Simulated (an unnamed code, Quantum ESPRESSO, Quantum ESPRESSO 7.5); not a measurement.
## Complex bands of LiF, rock salt type, lattice constant set to 4.148 Å

How good a tunnel barrier is LiF, rock salt type, lattice constant set to 4.148 Å?

Calculated with Quantum ESPRESSO 7.5; plane-wave DFT, LDA, GBRV ultrasoft pseudopotentials (cross-check by the unnamed code with PAW datasets).

The structure was built from a prototype and need not be the compound's stable phase.

## 1. Set-up

The structure is cubic, space group Fm-3m (No. 225). The conventional cell has a = 4.148 Å, b = 4.148 Å, c = 4.148 Å, α = 90.00°, β = 90.00°, γ = 90.00°. Nearest to Li lie 6 F at 2.07 Å. F has 6 Li at 2.07 Å nearest. Farther neighbours and most contacts between anions are not listed.

## 2. Ground state

pwcond needs a cell whose third axis lies along the current and stands perpendicular to the other two.

The input, scf.in:

```
&control
  prefix = 'scf'
  outdir = './out'
  pseudo_dir = './pseudo'
  calculation = 'scf'
  tprnfor = .true.
/
&system
  ibrav = 0
  nat = 4
  ntyp = 2
  ecutwfc = 40
  ecutrho = 200
  occupations = 'fixed'
  nbnd = 14
/
&electrons
  conv_thr = 1e-09
  mixing_beta = 0.6
  electron_maxstep = 120
/
ATOMIC_SPECIES
  Li  6.9400  li_lda_v1.4.uspp.F.UPF
  F   18.9984  f_lda_v1.4.uspp.F.UPF
CELL_PARAMETERS angstrom
  2.93307892836180 0.00000000000000 0.00000000000000
  0.00000000000000 2.93307892836180 0.00000000000000
  0.00000000000000 0.00000000000000 4.14800000000000
ATOMIC_POSITIONS crystal
  Li  0.000000000000 0.000000000000 0.000000000000
  F   0.500000000000 0.500000000000 0.000000000000
  Li  0.500000000000 0.500000000000 0.500000000000
  F   0.000000000000 0.000000000000 0.500000000000
K_POINTS automatic
  8 8 6 0 0 0
```

Command:

```
$ OMP_NUM_THREADS=1 mpirun -n 2 pw.x -nk 2 -in scf.in > scf.out
```

What it wrote:

```text
Program PWSCF v.7.5 starts
[citation notice left out]

     Parallel version (MPI & OpenMP), running on       2 processor cores
     Number of MPI processes:                 2
     Threads/MPI process:                     1

     MPI processes distributed on     1 nodes
[...]
Current dimensions of program PWSCF are:
     Max number of different atomic species (ntypx) = 10
     Max number of k-points (npk) =  40000
     Max angular momentum in pseudopotentials (lmaxx) =  4
     Found identity + ( -0.5000 -0.5000 -0.5000) symmetry
     This is a supercell, fractional translations are disabled
     Message from routine setup:
     using ibrav=0 with symmetry is DISCOURAGED, use correct ibrav instead

     K-points division:     npool     =       2
     Subspace diagonalization in iterative solution of the eigenvalue problem:
     a serial algorithm will be used

     G-vector sticks info
     --------------------
     sticks:   dense  smooth     PW     G-vecs:    dense   smooth      PW
     Sum         489     385    129                11507     8247    1523

     Using Slab Decomposition

     bravais-lattice index     =            0
     lattice parameter (alat)  =       5.5427  a.u.
     unit-cell volume          =     240.8146 (a.u.)^3
     number of atoms/cell      =            4
     number of atomic types    =            2
     number of electrons       =        20.00
     number of Kohn-Sham states=           14
     kinetic-energy cutoff     =      40.0000  Ry
     charge density cutoff     =     200.0000  Ry
     scf convergence threshold =      1.0E-09
     mixing beta               =       0.6000
     number of iterations used =            8  plain     mixing
     Exchange-correlation=  SLA  PZ   NOGX NOGC
                           (   1   1   0   0   0   0   0)

     celldm(1)=   5.542716  celldm(2)=   0.000000  celldm(3)=   0.000000
     celldm(4)=   0.000000  celldm(5)=   0.000000  celldm(6)=   0.000000

     crystal axes: (cart. coord. in units of alat)
               a(1) = (   1.000000   0.000000   0.000000 )
               a(2) = (   0.000000   1.000000   0.000000 )
               a(3) = (   0.000000   0.000000   1.414214 )

     reciprocal axes: (cart. coord. in units 2 pi/alat)
               b(1) = (  1.000000  0.000000  0.000000 )
               b(2) = (  0.000000  1.000000  0.000000 )
               b(3) = (  0.000000  0.000000  0.707107 )

     PseudoPot. # 1 for Li read from file:
     ./pseudo/li_lda_v1.4.uspp.F.UPF
     Pseudo is Ultrasoft, Zval =  3.0
     Generated by new atomic code, or converted to UPF format
     Using radial grid of  751 points,  5 beta functions with:
                l(1) =   0
                l(2) =   0
                l(3) =   0
                l(4) =   1
                l(5) =   1
     Q(r) pseudized with 10 coefficients,  rinner =    1.150   1.150   1.150

     PseudoPot. # 2 for F  read from file:
     ./pseudo/f_lda_v1.4.uspp.F.UPF
     Pseudo is Ultrasoft, Zval =  7.0
     Generated by new atomic code, or converted to UPF format
     Using radial grid of  799 points,  4 beta functions with:
                l(1) =   0
                l(2) =   0
                l(3) =   1
                l(4) =   1
     Q(r) pseudized with  8 coefficients,  rinner =    0.950   0.950   0.950

     atomic species   valence    mass     pseudopotential
     Li                3.00     6.94000     Li( 1.00)
     F                 7.00    18.99840     F ( 1.00)

     16 Sym. Ops., with inversion, found

   Cartesian axes

     site n.     atom                  positions (alat units)
         1        Li     tau(   1) = (   0.0000000   0.0000000   0.0000000  )
         2        F      tau(   2) = (   0.5000000   0.5000000   0.0000000  )
         3        Li     tau(   3) = (   0.5000000   0.5000000   0.7071068  )
         4        F      tau(   4) = (   0.0000000   0.0000000   0.7071068  )

     number of k points=    60
                       cart. coord. in units 2pi/alat
        k(    1) = (   0.0000000   0.0000000   0.0000000), wk =   0.0052083
        k(    2) = (   0.0000000   0.0000000   0.1178511), wk =   0.0104167
        k(    3) = (   0.0000000   0.0000000   0.2357023), wk =   0.0104167
        k(    4) = (   0.0000000   0.0000000  -0.3535534), wk =   0.0052083
        k(    5) = (   0.0000000   0.1250000   0.0000000), wk =   0.0208333
        k(    6) = (   0.0000000   0.1250000   0.1178511), wk =   0.0416667
        k(    7) = (   0.0000000   0.1250000   0.2357023), wk =   0.0416667
        k(    8) = (   0.0000000   0.1250000  -0.3535534), wk =   0.0208333
        k(    9) = (   0.0000000   0.2500000   0.0000000), wk =   0.0208333
        k(   10) = (   0.0000000   0.2500000   0.1178511), wk =   0.0416667
[...]
k(   60) = (  -0.5000000  -0.5000000  -0.3535534), wk =   0.0052083

     Dense  grid:    11507 G-vectors     FFT dimensions: (  25,  25,  36)

     Smooth grid:     8247 G-vectors     FFT dimensions: (  24,  24,  32)

     Estimated max dynamical RAM per process >      19.98 MB

     Estimated total dynamical RAM >      37.16 MB

     Initial potential from superposition of free atoms

     starting charge      19.0985, renormalised to      20.0000
     Starting wfcs are   18 randomized atomic wfcs

     total cpu time spent up to now is        1.5 secs

     per-process dynamical memory:    18.4 Mb

     Self-consistent Calculation

     iteration #  1     ecut=    40.00 Ry     beta= 0.60
     Davidson diagonalization with overlap
     ethr =  1.00E-02,  avg # of iterations =  2.9

     Threshold (ethr) on eigenvalues was too large:
     Diagonalizing with lowered threshold

     Davidson diagonalization with overlap
     ethr =  4.34E-04,  avg # of iterations =  1.2

     total cpu time spent up to now is        3.1 secs

     total energy              =    -126.24569682 Ry
     estimated scf accuracy    <       0.09002123 Ry

     iteration #  2     ecut=    40.00 Ry     beta= 0.60
[...]
total energy              =    -126.25832911 Ry
     estimated scf accuracy    <       0.02547757 Ry

     iteration #  3     ecut=    40.00 Ry     beta= 0.60
[...]
total energy              =    -126.26348045 Ry
     estimated scf accuracy    <       0.00196136 Ry

     iteration #  4     ecut=    40.00 Ry     beta= 0.60
[...]
total energy              =    -126.26375519 Ry
     estimated scf accuracy    <       0.00001811 Ry

     iteration #  5     ecut=    40.00 Ry     beta= 0.60
[...]
total energy              =    -126.26376727 Ry
     estimated scf accuracy    <       0.00000630 Ry

     iteration #  6     ecut=    40.00 Ry     beta= 0.60
[...]
total energy              =    -126.26376845 Ry
     estimated scf accuracy    <       0.00000003 Ry

     iteration #  7     ecut=    40.00 Ry     beta= 0.60
[...]
total energy              =    -126.26376847 Ry
     estimated scf accuracy    <          7.3E-09 Ry

     iteration #  8     ecut=    40.00 Ry     beta= 0.60
[...]
End of self-consistent calculation

          k = 0.0000 0.0000 0.0000 (  1055 PWs)   bands (ev):

   -40.1009 -40.0414 -19.5559 -18.9503  -2.9459  -1.1052  -1.1052  -0.2009
    -0.2009  -0.2009   7.8700  13.4320  15.4359  15.9038

          k = 0.0000 0.0000 0.1179 (  1036 PWs)   bands (ev):

   -40.0967 -40.0451 -19.5235 -19.0002  -2.7503  -1.0463  -1.0463  -0.3750
    -0.2634  -0.2634   8.1535  12.7908  15.6756  16.3391

          k = 0.0000 0.0000 0.2357 (  1028 PWs)   bands (ev):

   -40.0854 -40.0556 -19.4296 -19.1289  -2.2258  -0.8848  -0.8848  -0.8556
    -0.4326  -0.4326   8.9522  11.5035  16.3932  17.1750

          k = 0.0000 0.0000-0.3536 (  1056 PWs)   bands (ev):

   -40.0703 -40.0703 -19.2879 -19.2879  -1.5297  -1.5297  -0.6608  -0.6608
    -0.6608  -0.6608  10.1324  10.1324  17.5843  17.5843

          k = 0.0000 0.1250 0.0000 (  1033 PWs)   bands (ev):

   -40.0962 -40.0412 -19.5200 -18.9576  -2.8235  -1.2694  -1.0395  -0.4557
    -0.2738  -0.1995   8.1757  13.4576  14.6577  16.1534

          k = 0.0000 0.1250 0.1179 (  1034 PWs)   bands (ev):

   -40.0923 -40.0447 -19.4901 -19.0040  -2.6564  -1.1908  -0.9844  -0.6961
    -0.2569  -0.2298   8.4060  12.7534  14.9616  16.5142

[...]
highest occupied, lowest unoccupied level (ev):    -0.1995    7.8700

!    total energy              =    -126.26376847 Ry
     estimated scf accuracy    <          8.8E-10 Ry

     The total energy is the sum of the following terms:
     one-electron contribution =     -57.80505798 Ry
     hartree contribution      =      35.99568473 Ry
     xc contribution           =     -24.92707678 Ry
     ewald contribution        =     -79.52731844 Ry

     convergence has been achieved in   8 iterations

     Forces acting on atoms (cartesian axes, Ry/au):

     atom    1 type  1   force =     0.00000000    0.00000000    0.00000000
     atom    2 type  2   force =     0.00000000    0.00000000    0.00000000
     atom    3 type  1   force =     0.00000000    0.00000000    0.00000000
     atom    4 type  2   force =     0.00000000    0.00000000    0.00000000

     Total force =     0.000000     Total SCF correction =     0.000000

[...]
=------------------------------------------------------------------------------=
   JOB DONE.
=------------------------------------------------------------------------------=
```

Elapsed: 11 s, on 2 MPI ranks of Arm Neoverse N1, shared host; peak memory 0.12 GiB.

Numbers from this step:

```
free energy                          : -1717.9061 eV
valence top, on the run's zero       : -0.1995 eV
conduction bottom, on the run's zero : 7.870 eV
gap by band count                    : 8.070 eV
```

The run needed 8 iterations to bring the estimated error under 1e-09 Ry.

(Part 1 of 4 ends here.)

[Logs are printed without paths, hosts, clocks, repeated set-up lines and the standing remarks that a program may print on its own settings, such as how far it seeks lower states.]

[Hosts, paths, dates, database ids (printed as entryN), source tags and the programs' standing remarks are cut or masked in the printed files.]

[Maps of the electrostatic potential energy from the unnamed code leave out the sawtooth potential of an applied field or a dipole correction, so their vacuum need not be flat; planar profiles and work functions include it.]
